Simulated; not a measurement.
# Tl2Te (model cell, started as antifluorite): phonon inputs changed, part 2 of 2

Aim: a phonon run on Tl2Te (model cell, started as antifluorite) at the usual settings, then tests of other inputs against it.

DFT PBEsol, scalar-relativistic, plane waves, PAW.

So far, highest frequency on the path or at a solved wavevector (cm⁻¹): step 3 (phonons on a q mesh) 83.6.

The structure was built from a prototype and need not be the compound's stable phase.

### Step 5. Test: Fermi-Dirac smearing 0.025 eV

The change under test: Fermi-Dirac smearing 0.025 eV. Smearing changes how the states near the Fermi level or the gap screen a displacement.

The input, input.yaml:

```yaml
crystal:
  lattice:
    - [0.0, 3.8354657154, 3.8354657154]
    - [3.8354657154, 0.0, 3.8354657154]
    - [3.8354657154, 3.8354657154, 0.0]
  atoms:
    - { symbol: Te, position: [0.0, 0.0, 0.0] }
    - { symbol: Tl, position: [0.25, 0.25, 0.25] }
    - { symbol: Tl, position: [0.75, 0.75, 0.75] }
kpoints:
  mp_grid: { grid: [8, 8, 8] }
hamiltonian:
  xc: pbesol
scf:
  occupations: { method: fermi_dirac, width: 0.025 }
output:
  eigenvalues: true
phonons:
  method: dfpt
  qmesh: [2, 2, 2]
  temperatures: { t_max: 1000, t_step: 50 }
  qpath:
    path:
      - [[0.0, 0.0, 0.0], [0.5, 0.0, 0.5], [0.625, 0.25, 0.625]]
      - [[0.375, 0.375, 0.75], [0.0, 0.0, 0.0], [0.5, 0.5, 0.5], [0.5, 0.25, 0.75], [0.5, 0.0, 0.5]]
    npoints: 10
```

Run with:

```
dft run input.yaml --threads 4 --pin off --max-ram 7168MiB --backend cpu --events-out ev --progress --plain --runs-dir out
```

Numbers of over 12 decimals in the logs are rounded to 6 here.

Log:

```text
Warning: phonons: the dynamical matrix that this run interpolates holds no multipole term above the dipole-dipole one, and a site of this crystal is no centre of inversion, so its interpolated transverse optical and acoustic branches and sound speeds can stay off near Gamma, and the density of states and the thermodynamics with them. What a run solves at a wave vector of phonons.qpoints, Gamma apart, where the deck admits one, is free of this, and under fd what a larger phonons.supercell samples
Engine: dft, aarch64-unknown-linux-gnu
Pseudopotentials: kind: paw
Pseudopotential: Te, paw, valence charge 16, recommended cutoff 420 eV (normal), Te.paw
Pseudopotential: Tl, paw, valence charge 13, recommended cutoff 420 eV (normal), Tl.paw
Functional definition: PBEsol
  exchange = pbesol_x
  correlation = pbesol_c
Crystal: 3 atoms, lattice volume = 112.846 Å³
Basis set: ecut = 420 eV, 2229 PW (Γ), exchange–correlation on 80×80×80 points (8 copies of the dense FFT grid, shifted against one another)
Bands: 26, of which v1, the nominal top of the filled ones, is band 21 counted from 1 (20 counted from 0)
Symmetry: 48 space group operations
k-points: 29 of 512
Non-local potential: Te, projectors of the file, l = 0: 2, l = 1: 2, l = 2: 2, l = 3: 2
Non-local potential: Tl, projectors of the file, l = 0: 2, l = 1: 2, l = 2: 2, l = 3: 1
PAW form: soft (Blöchl's): semilocal exchange-correlation on the pseudo side does not see the compensation charge
PAW frozen core: Te, regenerated for the run's functional, and the local potential with it (the file was generated under x = pbe(κ = 0.804, μ = 0.219515), c = pbe(β = 0.066725))
PAW frozen core: Tl, regenerated for the run's functional, and the local potential with it (the file was generated under x = pbe(κ = 0.804, μ = 0.219515), c = pbe(β = 0.066725))
PAW one-centre angular grid: Te, 590 points (default); XC on 64 Gauss nodes
PAW one-centre angular grid: Tl, 590 points (default); XC on 64 Gauss nodes
Initial density: superposition of atomic densities (neutral atoms: chi_scale 0, normalization atom), corrected by the library's trained network
Initial wavefunctions: pseudopotential atomic-orbital guess
Functional: x = pbesol(κ = 0.804, μ = 0.123457), c = pbesol(β = 0.046)
SCF iter   1: F=—  HF=-29493.346170 eV  |F-HF|=—  |Δ(HF+E_count)|=         —  Δρ=2.33e-3  dr2=9.24e-3  ethr=1.77e-3  ⟨swp⟩=6.9  Hψ=3431  notcnv=0
preconditioner: auto → none  [insulator: Δε(μ)=0.149 eV  Ē_g=11.658 eV  σ=0.025 eV  W_gap=0.90  n_scr=14 (ndim 8)  ℏωp=19.8 eV  f_vac=0.105  D(μ)=0.17/eV (n_scr^D=0)  ε∞_Penn≈3.9]
SCF iter   2: F=—  HF=-29493.339919 eV  |F-HF|=—  |Δ(HF+E_count)|=   6.25e-3  Δρ=7.26e-4  dr2=8.01e-4  ethr=2.20e-5  ⟨swp⟩=2.7  Hψ=1621  notcnv=0  defer=19
SCF iter   3: F=—  HF=-29493.339770 eV  |F-HF|=—  |Δ(HF+E_count)|=   1.49e-4  Δρ=3.19e-4  dr2=7.50e-5  ethr=1.91e-6  ⟨swp⟩=2.0  Hψ=902  notcnv=0  defer=19
SCF iter   4: F=—  HF=-29493.339781 eV  |F-HF|=—  |Δ(HF+E_count)|=   1.12e-5  Δρ=1.43e-4  dr2=9.09e-6  ethr=1.79e-7  ⟨swp⟩=2.2  Hψ=1000  notcnv=0  defer=19
SCF iter   5: F=—  HF=-29493.339791 eV  |F-HF|=—  |Δ(HF+E_count)|=   9.51e-6  Δρ=2.33e-5  dr2=2.83e-7  ethr=2.16e-8  ⟨swp⟩=2.3  Hψ=1123  notcnv=0  defer=19
SCF iter   6: F=—  HF=-29493.339791 eV  |F-HF|=—  |Δ(HF+E_count)|=   6.02e-7  Δρ=1.74e-6  dr2=1.88e-9  ethr=6.74e-10  ⟨swp⟩=2.0  Hψ=1021  notcnv=0  defer=19
SCF iter   7: F=—  HF=-29493.339791 eV  |F-HF|=—  |Δ(HF+E_count)|=   4.48e-9  Δρ=2.42e-7  dr2=4.61e-11  ethr=4.49e-12  ⟨swp⟩=2.1  Hψ=1364  notcnv=0  defer=19
SCF iter   8: F=-29493.339791 eV  HF=-29493.339791 eV  |F-HF|=1.09e-11  |Δ(HF+E_count)|=  1.02e-10  Δρ=2.28e-8  dr2=1.19e-12  ethr=1.00e-12  ⟨swp⟩=9.0  Hψ=4020  notcnv=0
SCF 1 converged in 8 iterations: F = -29493.339791 eV  dr2 = 1.19e-12
[...]
eigensolver tolerance schedule: the retry pair's looser diagonalisation over-reported the residual by 118410.23 of it (diagonalisation noise at an unbounded share of the residual, at the tolerance the schedule requests for it); recorded, not acted on — ethr = c·dr2/N_el stays at c = 1.0e-1
[...]
SCF 2 converged in 5 iterations: F = -29493.339791 eV  dr2 = 5.67e-12
k-points: 59 of 512 (irreducible under 8 space group operations, time reversal used)
[...]
SCF 3 converged in 6 iterations: F = -29493.339553 eV  dr2 = 2.27e-11
NSCF: frozen V_eff on 59 k-points
NSCF: frozen V_eff on 59 k-points
[...]
DFPT response loops at Γ: preconditioner auto → Resta (q_TF=auto, 2.314 Å⁻¹)  ε∞=23.2 (no band partly filled); β = 1.00, the filter's whole step (`scf.mixing.beta` (0.50) is not read by the response loops at its default; to damp them type it under 1.00, their step now; it binds the ground state too); Broyden in place of MSR1
k-points: 163 of 1728 (irreducible under 8 space group operations, time reversal used)
[...]
SCF 4 converged in 8 iterations: F = -29493.341679 eV  dr2 = 8.22e-12
NSCF: frozen V_eff on 163 k-points
NSCF: frozen V_eff on 29 k-points
WARN: eigensolver did not converge in 2 slots of this pass, the one above among them; of largest residual over every band (k=7): 1 band(s) unlocked (lowest unlocked band 25, counted from 0; max residual 2.23e-4 eV among the unlocked bands, 2.23e-4 eV over every band); of lowest unlocked band (k=3): band 25
NSCF: frozen V_eff on 59 k-points
DFPT response loops at q = (0, 0, 0) (fractional): preconditioner auto → Kerker (q_TF=auto, 2.314 Å⁻¹) (partly filled bands, converged f_vac=0.105); β = 1.00, the filter's whole step (`scf.mixing.beta` (0.50) is not read by the response loops under this deck's `scf.mixing.preconditioner`; to damp them name `kerker` or `kerker_dos`, under which they read `scf.mixing.beta`, and type it under 1.00, their step now; both keys bind the ground state too); Broyden in place of MSR1
NSCF: frozen V_eff on 300 k-points
DFPT response loops at q = (0, 0, -0.5) (fractional): mixed as the last ones told, above
```

Run time: 60 s. Hardware: 4 threads of Arm Neoverse V2, shared host; peak memory 1.3 GiB.

The run was cut off at the time limit after its SCF cycle had converged; no result of it is taken.

The program's message: “Warning: rende”

### Step 6. Test: symmetry off

The change under test: symmetry off. The result should not change, only the cost. Against the base run the input also has no q mesh.

The input, input.yaml:

```yaml
crystal:
  lattice:
    - [0.0, 3.8354657154, 3.8354657154]
    - [3.8354657154, 0.0, 3.8354657154]
    - [3.8354657154, 3.8354657154, 0.0]
  atoms:
    - { symbol: Te, position: [0.0, 0.0, 0.0] }
    - { symbol: Tl, position: [0.25, 0.25, 0.25] }
    - { symbol: Tl, position: [0.75, 0.75, 0.75] }
  symmetry: { detect: false }
kpoints:
  mp_grid: { grid: [8, 8, 8] }
hamiltonian:
  xc: pbesol
scf:
  occupations: { method: gaussian, width: 0.01 }
output:
  eigenvalues: true
phonons:
  method: dfpt
```

Log:

```text
Engine: dft, aarch64-unknown-linux-gnu
Pseudopotentials: kind: paw
Pseudopotential: Te, paw, valence charge 16, recommended cutoff 420 eV (normal), Te.paw
Pseudopotential: Tl, paw, valence charge 13, recommended cutoff 420 eV (normal), Tl.paw
Functional definition: PBEsol
  exchange = pbesol_x
  correlation = pbesol_c
Crystal: 3 atoms, lattice volume = 112.846 Å³
Basis set: ecut = 420 eV, 2229 PW (Γ), exchange–correlation on 80×80×80 points (8 copies of the dense FFT grid, shifted against one another)
Bands: 26, of which v1, the nominal top of the filled ones, is band 21 counted from 1 (20 counted from 0)
Symmetry: 1 space group operations
k-points: 260 of 512 (time reversal used)
Non-local potential: Te, projectors of the file, l = 0: 2, l = 1: 2, l = 2: 2, l = 3: 2
Non-local potential: Tl, projectors of the file, l = 0: 2, l = 1: 2, l = 2: 2, l = 3: 1
PAW form: soft (Blöchl's): semilocal exchange-correlation on the pseudo side does not see the compensation charge
PAW frozen core: Te, regenerated for the run's functional, and the local potential with it (the file was generated under x = pbe(κ = 0.804, μ = 0.219515), c = pbe(β = 0.066725))
PAW frozen core: Tl, regenerated for the run's functional, and the local potential with it (the file was generated under x = pbe(κ = 0.804, μ = 0.219515), c = pbe(β = 0.066725))
PAW one-centre angular grid: Te, 590 points (default); XC on 64 Gauss nodes
PAW one-centre angular grid: Tl, 590 points (default); XC on 64 Gauss nodes
Initial density: superposition of atomic densities (neutral atoms: chi_scale 0, normalization atom), corrected by the library's trained network
Initial wavefunctions: pseudopotential atomic-orbital guess
Functional: x = pbesol(κ = 0.804, μ = 0.123457), c = pbesol(β = 0.046)
SCF iter   1: F=—  HF=-29493.346334 eV  |F-HF|=—  |Δ(HF+E_count)|=         —  Δρ=2.36e-3  dr2=9.63e-3  ethr=1.77e-3  ⟨swp⟩=7.2  Hψ=31282  notcnv=0
preconditioner: auto → none  [insulator: Δε(μ)=0.148 eV  Ē_g=11.658 eV  σ=0.010 eV  W_gap=1.00  n_scr=14 (ndim 8)  ℏωp=19.8 eV  f_vac=0.105  D(μ)=0.00/eV (n_scr^D=0)  ε∞_Penn≈3.9]
SCF iter   2: F=—  HF=-29493.339669 eV  |F-HF|=—  |Δ(HF+E_count)|=   6.67e-3  Δρ=7.24e-4  dr2=7.56e-4  ethr=2.29e-5  ⟨swp⟩=3.0  Hψ=15069  notcnv=0  defer=260
SCF iter   3: F=—  HF=-29493.339530 eV  |F-HF|=—  |Δ(HF+E_count)|=   1.38e-4  Δρ=3.19e-4  dr2=7.03e-5  ethr=1.80e-6  ⟨swp⟩=2.0  Hψ=9067  notcnv=0  defer=260
SCF iter   4: F=—  HF=-29493.339544 eV  |F-HF|=—  |Δ(HF+E_count)|=   1.37e-5  Δρ=1.40e-4  dr2=9.08e-6  ethr=1.67e-7  ⟨swp⟩=2.4  Hψ=9598  notcnv=0  defer=260
SCF iter   5: F=—  HF=-29493.339553 eV  |F-HF|=—  |Δ(HF+E_count)|=   8.76e-6  Δρ=2.10e-5  dr2=2.42e-7  ethr=2.16e-8  ⟨swp⟩=2.4  Hψ=9530  notcnv=0  defer=260
SCF iter   6: F=—  HF=-29493.339553 eV  |F-HF|=—  |Δ(HF+E_count)|=   5.44e-7  Δρ=1.52e-6  dr2=1.97e-9  ethr=5.75e-10  ⟨swp⟩=2.0  Hψ=8845  notcnv=0  defer=260
SCF iter   7: F=—  HF=-29493.339553 eV  |F-HF|=—  |Δ(HF+E_count)|=   4.19e-9  Δρ=5.37e-7  dr2=2.45e-10  ethr=4.70e-12  ⟨swp⟩=2.0  Hψ=10934  notcnv=0  defer=260
SCF iter   8: F=—  HF=-29493.339553 eV  |F-HF|=—  |Δ(HF+E_count)|=  6.22e-10  Δρ=1.12e-7  dr2=1.68e-11  ethr=1.00e-12  ⟨swp⟩=2.0  Hψ=10015  notcnv=0  defer=260
SCF iter   9: F=-29493.339553 eV  HF=-29493.339553 eV  |F-HF|=1.09e-11  |Δ(HF+E_count)|=  4.37e-11  Δρ=2.52e-8  dr2=1.43e-12  ethr=1.00e-12  ⟨swp⟩=10.3  Hψ=37047  notcnv=0
SCF 1 converged in 9 iterations: F = -29493.339553 eV  dr2 = 1.43e-12
[...]
DFPT response loops at Γ: preconditioner auto → Resta (q_TF=auto, 2.314 Å⁻¹)  ε∞=23.2 (no band partly filled); β = 1.00, the filter's whole step (`scf.mixing.beta` (0.50) is not read by the response loops at its default; to damp them type it under 1.00, their step now; it binds the ground state too); Broyden in place of MSR1
```

Elapsed: 64 s, on 4 threads; peak memory 2.4 GiB.

The run was cut off at the time limit after its SCF cycle had converged; no result of it is taken.

The program's message: “Warning: RAYON”

### Step 7. Outcome

* highest optical mode at the zone centre (no LO-TO term), base: 76.4 cm⁻¹
* lowest optical zone-centre mode, base: 56.5 cm⁻¹

**Reading.** With a key typed from memory the run was refused at the start: a misspelt key. With Fermi-Dirac smearing 0.025 eV the run was stopped at its time limit after 60 s, which says nothing on the setting. With symmetry off the run was stopped at its time limit after 64 s, which says nothing on the setting. The base run itself has imaginary modes: it ran to its end, but the structure is not a minimum. Where the field response was not run the interpolation lacks the dipole term, so the LO-TO splitting is missing from branches, density of states and sums. Spin-orbit coupling is left out, which can matter for the heavy elements here. A phonon run warned that its eigensolver left some bands unconverged in a pass. The starting cell was built on a prototype and not taken from a measurement, so the phase need not exist. These are harmonic frequencies at zero temperature: anharmonic shifts, linewidths and thermal expansion are left out.

[Logs are printed without paths, hosts, clocks, repeated set-up lines and the standing remarks that a program may print on its own settings, such as how far it seeks lower states.]

[Hosts, paths, dates, database ids (printed as entryN), source tags and the programs' standing remarks are cut or masked in the printed files.]
